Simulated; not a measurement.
# Ta2NF2 monolayer: phonon inputs changed

Which inputs matter for the phonons of Ta2NF2 monolayer, and which break the run?

Program: an electronic-structure code. Level of theory: DFT PBE, scalar-relativistic, plane waves, PAW. Results are calculated unless marked as measured.

**1. The structure**

The cell holds 5 atoms: 1 N, 2 Ta and 2 F. Cell: a = 3.303 Å, b = 3.303 Å, c = 33.200 Å, α = 90.0°, β = 90.0°, γ = 120.0°. Vacuum lies along c.

**2. Linear response at the zone centre**

The cell comes from relaxations at this level that are not shown. The zone centre comes first: it holds the modes that light can see, as far as symmetry allows. No field response is asked, since the mesh shows no gap.

The input, input.yaml:

```yaml
crystal:
  lattice:
    - [3.302644516, 0.0, 0.0]
    - [-1.651322258, 2.8601740505, 0.0]
    - [0.0, 0.0, 33.2]
  atoms:
    - { symbol: "N", position: [0.0, 0.0, 0.3012048193] }
    - { symbol: Ta, position: [0.3333333333, 0.6666666667, 0.3310637257] }
    - { symbol: Ta, position: [0.6666666667, 0.3333333333, 0.2713459129] }
    - { symbol: F, position: [0.6666666667, 0.3333333333, 0.3712001814] }
    - { symbol: F, position: [0.3333333333, 0.6666666667, 0.2312094572] }
  periodic: [true, true, false]
kpoints:
  mp_grid: { grid: [12, 12, 1] }
hamiltonian:
  xc: pbe
scf:
  occupations: { method: methfessel_paxton, width: 0.15 }
output:
  eigenvalues: true
phonons:
  method: dfpt
```

The run is started by

```
$ dft run input.yaml --threads 8 --pin off --max-ram 14336MiB --backend cpu --events-out ev --progress --plain --runs-dir out
```

Numbers of over 12 decimals in the logs are rounded to 6 here.

Output:

```text
Warning: crystal.symmetry: narrowed to the stabiliser of the run's FFT grids — unitary ops 12 → 6. A phonons.method: dfpt run fills in the rows of the dynamical matrix that it does not solve by its symmetry operations, which is exact only for operations that map its FFT grids onto themselves: filled in by any other, the frequencies could depend on the order in which like atoms are typed, or, by more than the grids' own error, on where the crystal sits among the grids' points. Excluded: 6 operations. The run can therefore solve more perturbations, solve them on more k-points, or both, and cost more. [rest of the remark cut]
Engine: dft, aarch64-unknown-linux-gnu
Pseudopotentials: kind: paw
Pseudopotential: N, paw, valence charge 5, recommended cutoff 420 eV (normal), N.paw
Pseudopotential: Ta, paw, valence charge 13, recommended cutoff 420 eV (normal), Ta.paw
Pseudopotential: F, paw, valence charge 7, recommended cutoff 420 eV (normal), F.paw
Functional definition: PBE
  parameter kappa = 0.804
  parameter beta = 0.066725
  exchange = pbe_x(kappa = kappa, mu = beta*pi^2/3)
  correlation = pbe_c(beta = beta)
Crystal: 5 atoms, lattice volume = 313.612 Å³
Basis set: ecut = 420 eV, 6243 PW (Γ), exchange–correlation on 48×48×450 points (8 copies of the dense FFT grid, shifted against one another)
Bands: 28, of which v1, the nominal top of the filled ones, is band 23 counted from 1 (22 counted from 0)
Symmetry: 12 space group operations
k-points: 43 of 144 (irreducible under 2 space group operations, time reversal used)
Non-local potential: N, projectors of the file, l = 0: 2, l = 1: 2, l = 2: 1
Non-local potential: Ta, projectors of the file, l = 0: 3, l = 1: 2, l = 2: 2, l = 3: 1
Non-local potential: F, projectors of the file, l = 0: 2, l = 1: 2, l = 2: 1
PAW form: soft (Blöchl's): semilocal exchange-correlation on the pseudo side does not see the compensation charge
PAW one-centre angular grid: N, 110 points (default); XC on 64 Gauss nodes
PAW one-centre angular grid: Ta, 590 points (default); XC on 64 Gauss nodes
PAW one-centre angular grid: F, 110 points (default); XC on 64 Gauss nodes
Initial density: superposition of atomic densities (neutral atoms: chi_scale 0, normalization atom), corrected by the library's trained network
Initial wavefunctions: pseudopotential atomic-orbital guess
Functional: x = pbe(κ = 0.804, μ = 0.219515), c = pbe(β = 0.066725)
SCF iter   1: F=—  HF=-21867.251258 eV  |F-HF|=—  |Δ(HF+E_count)|=         —  Δρ=4.42e-3  dr2=6.05e-2  ethr=1.77e-3  ⟨swp⟩=11.5  Hψ=8612  notcnv=0
preconditioner: auto → LDOS  [insulator: Δε(μ)=0.153 eV  Ē_g=9.116 eV  σ=0.150 eV  W_gap=0.68  n_scr=20 (ndim 8)  ℏωp=10.5 eV  f_vac=0.784  D(μ)=1.68/eV (n_scr^D=10)  ε∞_Penn≈2.3  β→1.0]
SCF iter   2: F=—  HF=-21867.245326 eV  |F-HF|=—  |Δ(HF+E_count)|=   5.93e-3  S|Δr|=    0.00e0  Δρ=1.83e-3  dr2=8.71e-3  ethr=1.34e-4  ⟨swp⟩=3.6  Hψ=3298  notcnv=0  defer=26
SCF iter   3: F=—  HF=-21867.243616 eV  |F-HF|=—  |Δ(HF+E_count)|=   1.71e-3  S|Δr|=    0.00e0  Δρ=7.45e-4  dr2=1.43e-3  ethr=1.94e-5  ⟨swp⟩=3.8  Hψ=3109  notcnv=0  defer=26
SCF iter   4: F=—  HF=-21867.243283 eV  |F-HF|=—  |Δ(HF+E_count)|=   3.34e-4  S|Δr|=    0.00e0  Δρ=1.26e-4  dr2=4.63e-5  ethr=3.17e-6  ⟨swp⟩=3.1  Hψ=2435  notcnv=0  defer=26
SCF iter   5: F=—  HF=-21867.243304 eV  |F-HF|=—  |Δ(HF+E_count)|=   2.19e-5  S|Δr|=    0.00e0  Δρ=4.07e-5  dr2=3.82e-6  ethr=1.03e-7  ⟨swp⟩=3.8  Hψ=2903  notcnv=0  defer=26
SCF iter   6: F=—  HF=-21867.243128 eV  |F-HF|=—  |Δ(HF+E_count)|=   1.77e-4  S|Δr|=    0.00e0  Δρ=8.70e-6  dr2=1.97e-7  ethr=8.48e-9  ⟨swp⟩=3.2  Hψ=2654  notcnv=0  defer=18
SCF iter   7: F=—  HF=-21867.243128 eV  |F-HF|=—  |Δ(HF+E_count)|=   6.69e-7  S|Δr|=    0.00e0  Δρ=1.62e-6  dr2=4.71e-9  ethr=4.37e-10  ⟨swp⟩=3.9  Hψ=2816  notcnv=0  defer=18
SCF iter   8: F=—  HF=-21867.243129 eV  |F-HF|=—  |Δ(HF+E_count)|=   4.63e-8  S|Δr|=    0.00e0  Δρ=3.18e-7  dr2=1.42e-10  ethr=1.05e-11  ⟨swp⟩=3.6  Hψ=2815  notcnv=0  defer=18
SCF iter   9: F=—  HF=-21867.243129 eV  |F-HF|=—  |Δ(HF+E_count)|=   5.60e-9  S|Δr|=    0.00e0  Δρ=7.04e-8  dr2=1.02e-11  ethr=1.00e-12  ⟨swp⟩=22.3  Hψ=11805  notcnv=0
SCF iter  10: F=-21867.243129 eV  HF=-21867.243129 eV  |F-HF|=1.60e-10  |Δ(HF+E_count)|=  4.73e-11  S|Δr|=    0.00e0  Δρ=1.40e-8  dr2=4.86e-13  ethr=1.00e-12  ⟨swp⟩=9.4  Hψ=7638  notcnv=0
SCF 1 converged in 10 iterations: F = -21867.243129 eV  dr2 = 4.86e-13
  greatest PAW one-centre occupation: 0.999 electrons in one spin orbital (limit 2), on the Ta atom at site 2 (counted from 0), in its partial waves of l = 0
DFPT response loops at Γ: preconditioner auto → none (partly filled bands, converged f_vac=0.785); β = 0.50; Broyden in place of MSR1
SCF converged after 10 iterations
Stability not checked: this state was not tested for a lower state beside it, because cold or Methfessel-Paxton smearing, or corrected tetrahedra, fill the levels in a way that the test cannot read (fill_not_monotonic; see scf.lower_state_search)
Free energy (F): -21867.243129 eV
Harris-Foulkes:  -21867.243129 eV  (|F-HF|=1.60e-10)
Internal energy: -21867.244980 eV  (E = F + TS)
E sigma→0 (E₀):  -21867.243592 eV
Entropy (-TS):   0.001852 eV (0.370 meV/atom)
Fermi energy:    -3.644236 eV
--- Per-component energies (eV) ---
  E_band       = -1159.140272
  E_kinetic    = 1281.769754
  E_local      = -128525.088286  (includes V_loc(G=0)·N_el)
  E_nonlocal   = 222.715473
  E_hartree    = 63464.756657
  E_xc         = -657.317925
  E_vxc        = -690.043774  (∫ρ·V_xc dr)
  E_paw        = -17322.198514  (= ΣΔE_a)
  E_vpaw       = -378.011224  (= ΣTr[D̂ρ^β])
  E_aug_tail   = 0.004594  (compensation charges beyond the density's cutoff)
  E_ewald      = 59668.113267
  E_smearing   = 0.001852  (= −TS)
  E_closure    = -0.000000  (closes the sum)
  Σ components = -21867.243129   (vs F -21867.243129, Δ=0.00e0)
--- Band table (eV; the first three rows and the last of 43) ---
  k-point 0: bands = [... 19 lower, -9.9908, -6.0481, -6.0481, -4.3233, -3.7453, -2.4446, -1.9990, -1.9990, ... 1 higher]
  k-point 1: bands = [... 19 lower, -9.9624, -6.2098, -5.9122, -4.1401, -3.4234, -2.6569, -2.4450, -2.0153, ... 1 higher]
  k-point 2: bands = [... 19 lower, -9.9438, -6.5332, -5.5308, -3.9745, -2.9553, -2.7573, -2.4908, -1.9766, ... 1 higher]
  k-point 42: bands = [... 19 lower, -10.0713, -6.1838, -5.5922, -3.5299, -1.8891, -1.8647, -1.3506, -0.9984, ... 1 higher]
--- Phonons (Γ-DFPT): 10 representative perturbations + reference, on 43 of 144 k-points (Σ response iterations 55) ---
  ASR residual: 2.481e-5 → 0.000e0 eV/Å²; symmetrization residual: 7.979e-6 eV/Å²
  The last average, over the group as it would stand without the narrowing to the FFT grids, took up to 3.983e-6 eV/Å² of the zone centre's force constants
  ASR residual per site (eV/Å²): 4.53e-6 5.53e-6 1.44e-5 2.48e-5 2.28e-5
  Γ frequencies (cm⁻¹): 0.00 0.00 0.00 107.82 107.82 179.16 179.16 193.19 193.19 229.62 343.35 360.80 425.74 608.66 608.66
  non-analytic LO–TO correction: not included (Born effective charges unavailable; polar crystals: no LO–TO splitting at Γ)
```

Wall time 76 s (8 threads of Arm Neoverse V2, shared host); peak memory 1.7 GiB.

This step gave:

```yaml
gap_on_the_k_mesh: 0 eV
sum_rule_residual_before_enforcement: 2.48e-5 eV/Å²
point_group: -3m
area_per_atom: 1.889 Å²
highest_optical_mode_at_the_zone_centre_no_lo_to_term: 608.7 cm⁻¹
lowest_optical_zone_centre_mode: 107.8 cm⁻¹
```

Patterns of degenerate modes are one choice out of their space. The modes at Γ (shares of kinetic energy by element, %):

| mode | frequency (cm⁻¹) | symmetry | N % | Ta % | F % |
| --- | --- | --- | --- | --- | --- |
| 1 | 0.0 | acoustic | 3 | 87 | 9 |
| 2 | 0.0 | acoustic | 3 | 87 | 9 |
| 3 | 0.0 | acoustic | 3 | 87 | 9 |
| 4 | 107.8 | Eg | 0 | 73 | 27 |
| 5 | 107.8 | Eg | 0 | 73 | 27 |
| 6 | 179.2 | Eu | 0 | 9 | 91 |
| 7 | 179.2 | Eu | 0 | 9 | 91 |
| 8 | 193.2 | Eg | 0 | 27 | 73 |
| 9 | 193.2 | Eg | 0 | 27 | 73 |
| 10 | 229.6 | A1g | 0 | 80 | 20 |
| 11 | 343.4 | A2u | 9 | 12 | 79 |
| 12 | 360.8 | A1g | 0 | 20 | 80 |
| 13 | 425.7 | A2u | 88 | 1 | 12 |
| 14 | 608.7 | Eu | 96 | 4 | 0 |
| 15 | 608.7 | Eu | 96 | 4 | 0 |

Displacements in mode 5 (107.8 cm⁻¹), the largest set to 1:
```
N1   0.00  0.00  0.00
Ta2  0.54  0.03  0.00
Ta3 -0.54 -0.03  0.00
F4   1.00  0.05  0.00
F5  -1.00 -0.05  0.00
```

Displacements in mode 9 (193.2 cm⁻¹), the largest set to 1:
```
N1   0.00  0.00  0.00
Ta2  0.20 -0.01  0.00
Ta3 -0.20  0.01  0.00
F4  -1.00  0.03  0.00
F5   1.00 -0.03  0.00
```

Before it was imposed, the acoustic sum rule was missed by 2.5e-5 eV/Å². Small misses are needed for a sound result but don't prove that mesh and cutoff are converged. The lowest optical mode is real, 108 cm⁻¹.

**3. Response at finite wavevector**

Stability and thermal properties need the whole zone. Linear response on a 6×6×1 q mesh gives force constants as far as a supercell of that size would.

Changes to input.yaml since step 2:

```diff
@@ -22 +22,10 @@
   method: dfpt
+  qmesh: [6, 6, 1]
+  temperatures: { t_max: 1000, t_step: 50 }
+  qpath:
+    path:
+      - [0.0, 0.0, 0.0]
+      - [0.5, 0.0, 0.0]
+      - [0.33333333, 0.33333333, 0.0]
+      - [0.0, 0.0, 0.0]
+    npoints: 10
```

Output:

```text
[...]
Crystal: 5 atoms, lattice volume = 313.612 Å³
Basis set: ecut = 420 eV, 6243 PW (Γ), exchange–correlation on 48×48×450 points (8 copies of the dense FFT grid, shifted against one another)
Bands: 28, of which v1, the nominal top of the filled ones, is band 23 counted from 1 (22 counted from 0)
Symmetry: 12 space group operations
k-points: 19 of 144 (irreducible under 6 space group operations, time reversal used)
[...]
SCF iter   1: F=—  HF=-21867.251198 eV  |F-HF|=—  |Δ(HF+E_count)|=         —  Δρ=4.42e-3  dr2=6.06e-2  ethr=1.77e-3  ⟨swp⟩=11.5  Hψ=3816  notcnv=0
[...]
SCF iter  10: F=-21867.243129 eV  HF=-21867.243129 eV  |F-HF|=6.18e-11  |Δ(HF+E_count)|=  1.64e-10  S|Δr|=    0.00e0  Δρ=1.50e-8  dr2=5.35e-13  ethr=1.00e-12  ⟨swp⟩=9.6  Hψ=3353  notcnv=0
SCF 1 converged in 10 iterations: F = -21867.243129 eV  dr2 = 5.35e-13
[...]
phonons: the bands overlap, so this run is a metal and interpolates without the dipole-dipole term. If the crystal is really an insulator or semiconductor, its LO-TO splitting is missing
NSCF: frozen V_eff on 19 k-points
WARN: eigensolver did not converge (k=1): 1 band(s) unlocked after 2 eigensolves, warm-restarted (20 sweeps on the last) at ethr=1.69e-12 eV (storage-precision floor; scheduled 1.00e-12 eV) (lowest unlocked band 27, counted from 0; max residual 3.05e-5 eV among the unlocked bands, 3.05e-5 eV over every band; other slots of this pass that fall short are told together in one closing line; warning suppressed until the next SCF loop or pass starts)
WARN: eigensolver did not converge in 3 slots of this pass, the one above among them; of largest residual over every band (k=3): 1 band(s) unlocked (lowest unlocked band 27, counted from 0; max residual 2.87e-4 eV among the unlocked bands, 2.87e-4 eV over every band); of lowest unlocked band (k=1): band 27
[...]
DFPT response loops at q = (0, 0, 0) (fractional): preconditioner auto → none (partly filled bands, converged f_vac=0.785); β = 0.50; Broyden in place of MSR1
[...]
SCF converged after 10 iterations
[...]
Free energy (F): -21867.243129 eV
[...]
Internal energy: -21867.244980 eV  (E = F + TS)
E sigma→0 (E₀):  -21867.243592 eV
Entropy (-TS):   0.001852 eV (0.370 meV/atom)
Fermi energy:    -3.644236 eV
[...]
--- Band table (eV; the first three rows and the last of 19) ---
  k-point 0: bands = [... 19 lower, -9.9908, -6.0481, -6.0481, -4.3233, -3.7453, -2.4446, -1.9990, -1.9990, ... 1 higher]
  k-point 1: bands = [... 19 lower, -9.9624, -6.2098, -5.9122, -4.1401, -3.4234, -2.6569, -2.4450, -2.0153, ... 1 higher]
  k-point 2: bands = [... 19 lower, -9.9438, -6.5332, -5.5308, -3.9745, -2.9553, -2.7573, -2.4908, -1.9766, ... 1 higher]
  k-point 18: bands = [... 19 lower, -10.1103, -5.2577, -5.2577, -5.1734, -1.5991, -1.5991, -1.2743, -0.4684, ... 1 higher]
--- Phonons (Γ-DFPT): 10 representative perturbations + reference (Σ response iterations 52) ---
  ASR residual: 1.558e-5 → 0.000e0 eV/Å²; symmetrization residual: 4.651e-6 eV/Å²
[...]
ASR residual per site (eV/Å²): 1.56e-5 1.05e-5 9.99e-6 7.74e-6 1.01e-5
[...]
--- Phonons (arbitrary-q DFPT): 7 irreducible q on the 6×6×1 mesh ---
  q = [0.0000, 0.0000, 0.0000] (star 1, of the zone-centre solve; hermiticity 3.37e-7, symmetrization 2.31e-14, taken by the last average 6.85e-8): -0.00 0.00 0.00 107.82 107.82 179.16 179.16 193.19 193.19 229.62 343.35 360.80 425.74 608.66 608.66
  q = [0.0000, 0.1667, 0.0000] (star 6, 15 solved perturbations on 78 of 144 k-point pairs; hermiticity 2.18e-7, symmetrization 4.07e-11, taken by the last average 2.19e-7): -65.41 -21.55 34.29 91.60 96.97 179.71 182.97 192.35 192.83 211.73 330.94 334.21 400.00 594.86 604.45
[...]
q = [0.1667, 0.1667, 0.0000] (star 6, 10 solved perturbations in 1110 linear systems a pass and spin channel, the states on 144 of 144 k-point pairs; hermiticity 5.50e-7, symmetrization 1.08e-10, taken by the last average 4.14e-7): -74.58 -38.25 78.74 89.81 119.02 170.90 182.77 183.08 193.26 203.35 313.45 327.40 389.75 604.52 605.43
[...]
sum rule: each row above includes the acoustic sum rule's correction from the zone centre's row sums; it moved no ω² by more than (0.55 cm⁻¹)²
  mesh force constants: q→R imaginary residual 2.90e-18; ASR residual 1.558e-5 → 0.000e0 eV/Å²; symmetrization residual 7.105e-15 eV/Å²
  interpolated dispersion: 31 rows × 15 modes
  density of states and harmonic sums: on the 24×24×1 q-mesh, interpolated from the force constants of a 6×6×1 supercell (no non-analytic term)
  largest difference from the sums on the solved wave vectors: F 3.41e-2 eV, S 4.00e-5 and C_V 6.26e-6 eV/K
  zero-point energy: 0.214083 eV/cell   skipped modes (ω ≤ 0): 124, of them read as no rigid motion or as one in doubt: 121 (2.010e0 modes/cell left out, lowest -124.07 cm⁻¹)   left out of the sums: 1.34e-1 of the cell's modes: C_V's classical limit lies that fraction below 3 k_B per atom; for a crystal, a wire or a layer, F and S can be off by more, and a phonons.interpolated_qmesh denser along its periods is the remedy for the sampling
```

Elapsed: 15 min, on 8 threads; peak memory 3 GiB.

Numbers from this step:

```yaml
sum_rule_residual_before_enforcement: 1.56e-5 eV/Å²
lowest_frequency_on_the_path: -124.1 cm⁻¹
highest_frequency_on_the_path_or_at_a_solved_wavevector: 611.7 cm⁻¹
lowest_mode_on_the_q_mesh_acoustic_modes_at_gamma_apart: -124.1 cm⁻¹
```

Frequencies (cm⁻¹) solved at each irreducible wavevector; negative means imaginary. Frequencies by wavevector, by row:

| q in reciprocal lattice units | star | mode 1 | mode 2 | mode 3 | mode 4 | mode 13 | mode 14 | mode 15 |
| --- | --- | --- | --- | --- | --- | --- | --- | --- |
| 0 0 0 | 1 | 0 | 0 | 0 | 107.8 | 425.7 | 608.7 | 608.7 |
| 0 0.1667 0 | 6 | -65.4 | -21.6 | 34.3 | 91.6 | 400 | 594.9 | 604.5 |
| 0 0.3333 0 | 6 | -73.4 | -17.1 | 96.3 | 102.9 | 398.9 | 602 | 611.6 |
| 0 -0.5 0 | 3 | -124.1 | -33.6 | 100.2 | 123.9 | 401.9 | 585.2 | 602 |
| 0.1667 0.1667 0 | 6 | -74.6 | -38.2 | 78.7 | 89.8 | 389.8 | 604.5 | 605.4 |
| 0.1667 0.3333 0 | 12 | -100.9 | -84.3 | 63.4 | 120 | 396.4 | 593 | 605.2 |
| 0.3333 0.3333 0 | 2 | -103.1 | -82.2 | -82.2 | 140.9 | 394 | 604.4 | 604.4 |

Symmetry leaves 7 wavevectors to solve. The lowest mode among them, the acoustic zeros apart, lies at q = (0, -0.5, 0) and is imaginary, 124.1i cm⁻¹, so the energy falls along it.

**4. Test: three SCF iterations**

The change under test: three SCF iterations. The ground state may not be reached. Against the base run the input also has no q mesh.

Changes to input.yaml since step 3:

```diff
@@ -18,2 +18,3 @@
   occupations: { method: methfessel_paxton, width: 0.15 }
+  max_iter: 3
 output:
@@ -22,10 +23 @@
   method: dfpt
-  qmesh: [6, 6, 1]
-  temperatures: { t_max: 1000, t_step: 50 }
-  qpath:
-    path:
-      - [0.0, 0.0, 0.0]
-      - [0.5, 0.0, 0.0]
-      - [0.33333333, 0.33333333, 0.0]
-      - [0.0, 0.0, 0.0]
-    npoints: 10
```

Output:

```text
Warning: crystal.symmetry: narrowed to the stabiliser of the run's FFT grids — unitary ops 12 → 6. A phonons.method: dfpt run fills in the rows of the dynamical matrix that it does not solve by its symmetry operations, which is exact only for operations that map its FFT grids onto themselves: filled in by any other, the frequencies could depend on the order in which like atoms are typed, or, by more than the grids' own error, on where the crystal sits among the grids' points. Excluded: 6 operations. The run can therefore solve more perturbations, solve them on more k-points, or both, and cost more. [rest of the remark cut]
Engine: dft, aarch64-unknown-linux-gnu
Pseudopotentials: kind: paw
Pseudopotential: N, paw, valence charge 5, recommended cutoff 420 eV (normal), N.paw
Pseudopotential: Ta, paw, valence charge 13, recommended cutoff 420 eV (normal), Ta.paw
Pseudopotential: F, paw, valence charge 7, recommended cutoff 420 eV (normal), F.paw
Functional definition: PBE
  parameter kappa = 0.804
  parameter beta = 0.066725
  exchange = pbe_x(kappa = kappa, mu = beta*pi^2/3)
  correlation = pbe_c(beta = beta)
Crystal: 5 atoms, lattice volume = 313.612 Å³
Basis set: ecut = 420 eV, 6243 PW (Γ), exchange–correlation on 48×48×450 points (8 copies of the dense FFT grid, shifted against one another)
Bands: 28, of which v1, the nominal top of the filled ones, is band 23 counted from 1 (22 counted from 0)
Symmetry: 12 space group operations
k-points: 43 of 144 (irreducible under 2 space group operations, time reversal used)
Non-local potential: N, projectors of the file, l = 0: 2, l = 1: 2, l = 2: 1
Non-local potential: Ta, projectors of the file, l = 0: 3, l = 1: 2, l = 2: 2, l = 3: 1
Non-local potential: F, projectors of the file, l = 0: 2, l = 1: 2, l = 2: 1
PAW form: soft (Blöchl's): semilocal exchange-correlation on the pseudo side does not see the compensation charge
PAW one-centre angular grid: N, 110 points (default); XC on 64 Gauss nodes
PAW one-centre angular grid: Ta, 590 points (default); XC on 64 Gauss nodes
PAW one-centre angular grid: F, 110 points (default); XC on 64 Gauss nodes
Initial density: superposition of atomic densities (neutral atoms: chi_scale 0, normalization atom), corrected by the library's trained network
Initial wavefunctions: pseudopotential atomic-orbital guess
Functional: x = pbe(κ = 0.804, μ = 0.219515), c = pbe(β = 0.066725)
SCF iter   1: F=—  HF=-21867.252872 eV  |F-HF|=—  |Δ(HF+E_count)|=         —  Δρ=4.44e-3  dr2=6.16e-2  ethr=1.77e-3  ⟨swp⟩=10.8  Hψ=19423  notcnv=0
preconditioner: auto → LDOS  [insulator: Δε(μ)=0.153 eV  Ē_g=9.116 eV  σ=0.150 eV  W_gap=0.68  n_scr=20 (ndim 8)  ℏωp=10.5 eV  f_vac=0.784  D(μ)=1.68/eV (n_scr^D=10)  ε∞_Penn≈2.3  β→1.0]
SCF iter   2: F=—  HF=-21867.245347 eV  |F-HF|=—  |Δ(HF+E_count)|=   7.52e-3  S|Δr|=    0.00e0  Δρ=1.81e-3  dr2=9.27e-3  ethr=1.37e-4  ⟨swp⟩=10.0  Hψ=10425  notcnv=0
SCF iter   3: F=—  HF=-21867.243422 eV  |F-HF|=—  |Δ(HF+E_count)|=   1.93e-3  S|Δr|=    0.00e0  Δρ=6.97e-4  dr2=1.31e-3  ethr=2.06e-5  ⟨swp⟩=9.0  Hψ=9888  notcnv=0
Error: did not converge after 3 iterations: dr2 = 1.31e-3 (threshold 1.00e-11), under the density mixer `msr1`, which `scf.mixing.algorithm: auto` chose by the deck's other keys (type `scf.mixing.algorithm: msr1` to keep it); raise `scf.max_iter`, which need not help a stalled SCF, or adjust the mixing (`scf.mixing`) or, under a smearing, its width (`scf.occupations.width`, in either direction: another width is another result); this SCF holds its density and magnetisation to the symmetry operations that it keeps, and cannot end on a state that breaks one of them: if the state sought breaks one, re-run with `crystal.symmetry.detect: [rest of the remark cut]
```

Elapsed: 2.8 s, on 8 threads; peak memory 0.88 GiB.

No converged result was reached; the numbers in the log don't describe the system.

The fault put into the input: too few SCF iterations.

(Continued in part 2 of 2.)

[Logs are printed without paths, hosts, clocks, repeated set-up lines and the standing remarks that a program may print on its own settings, such as how far it seeks lower states.]

[Hosts, paths, dates, database ids (printed as entryN), source tags and the programs' standing remarks are cut or masked in the printed files.]
